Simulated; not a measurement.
# From PBE to G0W0: AlN (honeycomb monolayer), part 2 of 2

Aim: the quasiparticle gap of AlN (honeycomb monolayer), starting from PBE.

PBE, then G0W0 on it, plane waves, PAW. Known limits of the many-body steps: finite bands, screening cutoff and k mesh; no spin-orbit coupling in G0W0; screening cutoff under 40 eV in some runs; crude mesh.

So far. Step 2 (The PBE band structure): Over mesh and path the gap is 2.906 eV, from k = (0.333, 0.333, 0.000) to k = Γ. The least direct gap found is 3.619 eV, at k = Γ. The program's warnings for this run: structure snapped to symmetry; xc potential rough in thin density.

In doubt: masses and optical values from hybrid runs of this build are listed as unsure (in some of the runs), which bears on the screening that GW takes from such a start.

## (3) G0W0 on the 6×6×1 mesh

G0W0 replaces the xc potential by a self-energy built once from the orbitals of the start. Levels are corrected in the window of bands that the input names, at points of the mesh.

This step: G0W0 on PBE, plane waves, PAW; PAW set soft_1.

Input file input.yaml:

```yaml
crystal:
  lattice:
    - [3.1264613863, 0.0, 0.0]
    - [-1.5632306931, 2.7075949845, 0.0]
    - [0.0, 0.0, 23.2]
  atoms:
    - { symbol: Al, position: [0.3333333333, 0.6666666667, 0.5000000517] }
    - { symbol: "N", position: [0.6666666667, 0.3333333333, 0.4999999483] }
  periodic: [true, true, false]
kpoints:
  mp_grid: { grid: [6, 6, 1] }
hamiltonian:
  xc: pbe
  pseudopotentials: { kind: paw, paw: { folder: soft_1 } }
scf:
  occupations: { method: fixed }
  convergence: { dr2_threshold: 1.0e-10 }
gw:
  n_empty_bands: 380
  ecut_chi: 90.0
  qp_bands: [v2, c2]
  qp_kpoints: band_edges
  screening: { model: contour_deformation }
```

Started as:

```console
> dft run input.yaml --threads 4 --pin off --max-ram 17510MiB --backend cpu --events-out ev --progress --plain --runs-dir out
```

Numbers of over 12 decimals in the logs are rounded to 6 here.

The log of the run:

```text
[...]
Crystal: 2 atoms, lattice volume = 196.392 Å³
Basis set: ecut = 420 eV, 3809 PW (Γ)
Bands: 8, of which v1, the nominal top of the filled ones, is band 4 counted from 1 (3 counted from 0)
Symmetry: 12 space group operations
[...]
k-points: 7 of 36 (time reversal used)
[...]
SCF iter   1: F=—  HF=-927.117952 eV  |F-HF|=—  |Δ(HF+E_count)|=         —  Δρ=6.85e-2  dr2=1.28e1  ethr=3.10e-3  ⟨swp⟩=6.3  Hψ=454  notcnv=0  defer=14
[...]
SCF iter  10: F=-923.239321 eV  HF=-923.239321 eV  |F-HF|=1.01e-11  |Δ(HF+E_count)|=  3.51e-10  Δρ=7.52e-8  dr2=1.71e-11  ethr=1.25e-12  ⟨swp⟩=7.0  Hψ=487  notcnv=0
SCF 1 converged in 10 iterations: F = -923.239321 eV  dr2 = 1.71e-11
[...]
NSCF: frozen V_eff on 7 k-points
G₀W₀ screening: q 1/7
[... further progress lines ...]
SCF converged after 10 iterations
Free energy (F): -923.239321 eV
[...]
Internal energy: -923.239321 eV  (E = F + TS)
E sigma→0 (E₀):  -923.239321 eV
Fermi energy:    -5.316924 eV
[...]
--- Band table (eV; the first three rows and the last of 7) ---
[...]
° read free of the cell's end (the report's vacuum.weakly_bound_levels)
--- G₀W₀: contour deformation, 6 samples at zero and on the imaginary axis and 3 off it, 36 q-points, 380 empty bands' worth ---
  eigenvalues of the whole cell's RPA ε∞ on this k-mesh (on a slab, of 1 + 4πα/V) = 1.1064, 1.4620, 1.4620; static W/v taken at q = 0 is 0.794292
  gw.qp_kpoints: band_edges: 7 of 7 stored k-points solved, in 1 pass; an edge of the gap read off the rows below is read off those points alone
    ik  band        ε_KS         Σx   Σc(E_QP)       V_xc       Z   E_QP_lin       E_QP  E_QP is
     0     3     -6.0299   -22.1245     2.9957   -17.8002  0.7686    -7.3901    -7.3586  root
     0     4     -6.0299   -22.1245     2.9957   -17.8002  0.7686    -7.3901    -7.3586  root
     0     5     -2.4122    -4.3268    -2.2698    -7.6043  0.8520    -1.3923    -1.4044  root
     0     6     -0.4455    -1.6766    -1.0949    -3.3460  0.9054     0.1321     0.1290  root
     1     3     -7.1971   -17.2771     2.8126   -12.7861  0.7541    -8.9552    -8.8755  root
     1     4     -6.2320   -22.0592     3.0406   -17.6554  0.7671    -7.6298    -7.5953  root
     1     5     -1.5539    -4.1348    -2.1862    -7.3215  0.8509    -0.5406    -0.5534  root
     1     6     -0.0202    -2.2548    -1.3384    -4.2994  0.8884     0.6918     0.6860  root
     2     3     -6.5966   -21.9798     3.1310   -17.4286  0.7642    -8.0565    -8.0168  root
     2     4     -6.2601   -18.0824     2.6046   -13.9118  0.7628    -7.8821    -7.8260  root
     2     5      0.0004    -4.0084    -2.5939    -7.6964  0.8383     1.1137     1.0945  root
     2     6      0.4681    -4.4452    -2.5596    -8.1395  0.8289     1.6244     1.6027  root
     3     3     -6.7627   -21.9543     3.1732   -17.3377  0.7629    -8.2479    -8.2060  root
     3     4     -5.6085   -19.1308     2.5632   -15.1125  0.7649    -7.1067    -7.0636  root
     3     5      0.0030    -3.7091    -2.9335    -7.7265  0.8319     1.1058     1.0869  root
     3     6      0.8226    -5.2113    -3.3231    -9.8530  0.8211     2.1715     2.1412  root
     4     3     -6.8450   -21.6374     3.1364   -17.0543  0.7623    -8.3351    -8.2918  root
     4     4     -6.5338   -17.7778     2.6516   -13.5215  0.7609    -8.2011    -8.1385  root
     4     5     -0.3200    -3.6893    -2.3236    -7.0328  0.8456     0.7157     0.6999  root
     4     6      0.5109    -3.9304    -2.1537    -7.1204  0.8430     1.5646     1.5471  root
     5     3     -7.5593   -21.2231     3.2739   -16.4308  0.7553    -9.1321    -9.0777  root
     5     4     -5.6524   -18.9550     2.5422   -14.9488  0.7653    -7.1604    -7.1163  root
     5     5      0.4014    -4.1352    -2.9697    -8.2422  0.8243     1.5612     1.5386  root
     5     6      1.4338    -4.4459    -3.0157    -8.6579  0.8151     2.6610     2.6301  root
     6     3     -8.9134   -20.3371     3.6420   -15.0780  0.7356   -10.6189   -10.5304  root
     6     4     -5.3169   -19.5490     2.5252   -15.6268  0.7658    -6.7514    -6.7138  root
     6     5      0.7140    -3.9205    -3.2701    -8.3349  0.8164     1.8821     1.8582  root
     6     6      2.7682    -5.2379    -3.7217   -10.2378  0.7666     4.1065     4.0465  root
```

Wall time 91 s (4 threads of Arm Neoverse V1, shared host); peak memory 2.5 GiB.

Numbers from this step:

* bands summed: 384
* plane waves in the screening matrix: 413
* q-points in the mesh: 36
* G0W0 gap over the corrected points: 5.309 eV
* k of the valence top: 0.3333, 0.3333, 0
* k of the conduction bottom: 0, 0, 0
* starting gap on the mesh: 2.905 eV
* Z at the valence top: 0.7658
* Z at the conduction bottom: 0.8520
* least direct G0W0 gap over the corrected points: 5.954 eV

Over all 7 irreducible mesh points the G0W0 gap is 5.309 eV, from k = (0.333, 0.333, 0.000) to k = Γ. The PBE gap of this run on the mesh is 2.905 eV. The two states that bound the G0W0 gap lie that far apart at the start, so the correction of the gap is 5.309 − 2.905 = +2.404 eV. The start of this run differs from the step before in mesh (9×9×1 and 6×6×1). The program's warnings for this run: structure snapped to symmetry.

Labels follow the order of the start: v1 is the top filled band, c1 the lowest empty one; levels that stay degenerate share a row, the window can cut a multiplet, doubted levels are not marked in this list, bands outside the window were not corrected, and the list may be a part of the corrected levels. Levels before and after the correction, in eV, zero at the valence-band top of each column:

```
           conduction bottom  valence top
Kohn-Sham               2.90         0.00
     G0W0               5.31         0.00
```

|  | level | occupation | energy (eV) |
| --- | --- | --- | --- |
| Kohn-Sham | Γ v2-v1 | 2 | -0.713 |
| Kohn-Sham | Γ c1 | 0 | 2.905 |
| Kohn-Sham | Γ c2 | 0 | 4.871 |
| Kohn-Sham | (0.333 0.333 0) v2 | 2 | -3.596 |
| Kohn-Sham | (0.333 0.333 0) v1 | 2 | 0.000 |
| Kohn-Sham | (0.333 0.333 0) c1 | 0 | 6.031 |
| Kohn-Sham | (0.333 0.333 0) c2 | 0 | 8.085 |
| G0W0 | Γ v2-v1 | 2 | -0.645 |
| G0W0 | Γ c1 | 0 | 5.309 |
| G0W0 | Γ c2 | 0 | 6.843 |
| G0W0 | (0.333 0.333 0) v2 | 2 | -3.817 |
| G0W0 | (0.333 0.333 0) v1 | 2 | 0.000 |
| G0W0 | (0.333 0.333 0) c1 | 0 | 8.572 |
| G0W0 | (0.333 0.333 0) c2 | 0 | 10.760 |

The parts of the quasiparticle energy for the two states that bound the G0W0 gap, in eV on the run's own scale (QP = start + Σx + Σc − Vxc, with Σc at the quasiparticle energy):

```
             edge                      k  band   start       Σx      Σc      Vxc      Z      QP
      valence top  (0.333, 0.333, 0.000)     4  −5.317  −19.549   2.525  −15.627  0.766  −6.714
conduction bottom                      Γ     5  −2.412   −4.327  −2.270   −7.604  0.852  −1.404
```

## (4) The runs together

Each gap is the least one over the points named; times are wall times on shared hosts, not benchmarks. A G0W0 time includes the run's own self-consistent start. Rows marked * are further runs, not shown as steps, whose inputs differ from the G0W0 step on the same start in the columns given; solver thresholds can differ too.

```
    level   mesh       files, cutoff  bands summed, screening                            points  gap (eV)            valence top  conduction bottom  least direct gap (eV)     time
      PBE  9×9×1  soft_1 PAW, 420 eV                        -                     mesh and path     2.906  (0.333, 0.333, 0.000)                  Γ                  3.619    1.8 s
G0W0@PBE*  6×6×1  soft_1 PAW, 420 eV                66, 27 eV     all 7 irreducible mesh points     4.962  (0.333, 0.333, 0.000)                  Γ                  5.632    5.3 s
G0W0@PBE*  6×6×1  soft_1 PAW, 420 eV               180, 54 eV     all 7 irreducible mesh points     5.081  (0.333, 0.333, 0.000)                  Γ                  5.654     20 s
 G0W0@PBE  6×6×1  soft_1 PAW, 420 eV               384, 90 eV     all 7 irreducible mesh points     5.309  (0.333, 0.333, 0.000)                  Γ                  5.954     91 s
G0W0@PBE*  6×6×1  soft_1 PAW, 420 eV              703, 135 eV     all 7 irreducible mesh points     5.448  (0.333, 0.333, 0.000)                  Γ                  6.134  5.8 min
G0W0@PBE*  9×9×1  soft_1 PAW, 420 eV               180, 54 eV  10 of 12 irreducible mesh points     5.094  (0.333, 0.333, 0.000)                  Γ                  5.657     56 s
G0W0@PBE*  3×3×1  soft_1 PAW, 420 eV               180, 54 eV     all 3 irreducible mesh points     4.750  (0.333, 0.333, 0.000)                  Γ                  5.371    6.2 s
```

## (5) What came out

```yaml
pbe_gap_over_mesh_and_path: 2.906 eV, from k = (0.333, 0.333, 0.000) to k = Γ
g0w0_pbe_gap_over_all_7_irreducible_mesh_points: 5.309 eV, from k = (0.333, 0.333, 0.000) to k = Γ
gw_settings: 6×6×1 mesh, 380 empty bands, screening to 90 eV, PAW set soft_1 files
known_limits: finite bands, screening cutoff and k mesh; no spin-orbit coupling in G0W0; screening cutoff under 40 eV in some runs; crude mesh
```

In words: Over all 7 irreducible mesh points the G0W0 gap is 5.309 eV, from k = (0.333, 0.333, 0.000) to k = Γ. The PBE gap of this run on the mesh is 2.905 eV. The two states that bound the G0W0 gap lie that far apart at the start, so the correction of the gap is 5.309 − 2.905 = +2.404 eV. The valence state moves by −6.714 − (−5.317) = −1.397 eV and the conduction state by −1.404 − (−2.412) = +1.008 eV, on the run's own scale; with 66 bands the edge states move by −0.996 and +1.062 eV, so the split between the edges depends on the bands and cutoff. Both edges that PBE shows over mesh and path lie at k points where levels were corrected. Levels at other points were not corrected, so a lower G0W0 gap elsewhere in the zone is not ruled out. From 66 bands and 27 eV to 703 bands and 135 eV the gap moves by 5.448 − 4.962 = +0.486 eV (rung by rung 4.962, 5.081, 5.309, 5.448 eV); bands and screening cutoff rise together, so their parts are not told apart. A line in one over the bands through the two highest rungs gives 5.448 + (5.448 − 5.309) × 384 / (703 − 384) = 5.615 eV, and through the pair below 5.309 + (5.309 − 5.081) × 180 / (384 − 180) = 5.510 eV. The two differ by 0.105 eV, not under the 0.030 eV asked, so the law does not hold well over these rungs and the limit is not known. With the 9×9×1 mesh in place of the 6×6×1 mesh and all else as in the G0W0@PBE row with 180 bands, the gap differs by 5.094 − 5.081 = +0.013 eV, and that of the start by 2.906 − 2.905 = +0.001 eV. With the 3×3×1 mesh in place of the 6×6×1 mesh and all else as in the G0W0@PBE row with 180 bands, the gap differs by 4.750 − 5.081 = −0.331 eV, and that of the start by 2.882 − 2.905 = −0.023 eV. G0W0 on other starts in this series, not shown as steps and not all at these settings: 5.668 eV on HSE06 (6×6×1, soft_1 PAW, 180 bands, 54 eV). For the G0W0 step: the program's warnings for this run: structure snapped to symmetry. For the further run with 66 bands on the 6×6×1 mesh, the program warns: structure snapped to symmetry. For the further run with 180 bands on the 6×6×1 mesh, the program warns: structure snapped to symmetry. For the further run with 703 bands on the 6×6×1 mesh, the program warns: structure snapped to symmetry. For the further run with 180 bands on the 9×9×1 mesh, the program warns: structure snapped to symmetry. For the further run with 180 bands on the 3×3×1 mesh, the program warns: structure snapped to symmetry. The G0W0 runs are scalar-relativistic. G0W0 is shown with one set of atomic data (soft_1 PAW), so the error from the files is not known here. A screening cutoff under 40 eV is crude: G0W0@PBE with 66 bands at 27 eV. The 3×3×1 mesh is crude for this cell: the images of its supercell lie only 9 Å apart.

[Paths, hosts, dates, memory and timing lines, banners, echoed tables and standing remarks are left out of the program output.]

[Logs are printed without paths, hosts, clocks, repeated set-up lines and the standing remarks that a program may print on its own settings, such as how far it seeks lower states.]

[Runs of the session that timed out or met a known fault of the program may be left out.]

[Cells called generated may have been cut or substituted from an entry of the Crystallography Open Database or the Materials Project.]

[Hosts, paths, dates, database ids (printed as entryN), source tags and the programs' standing remarks are cut or masked in the printed files.]
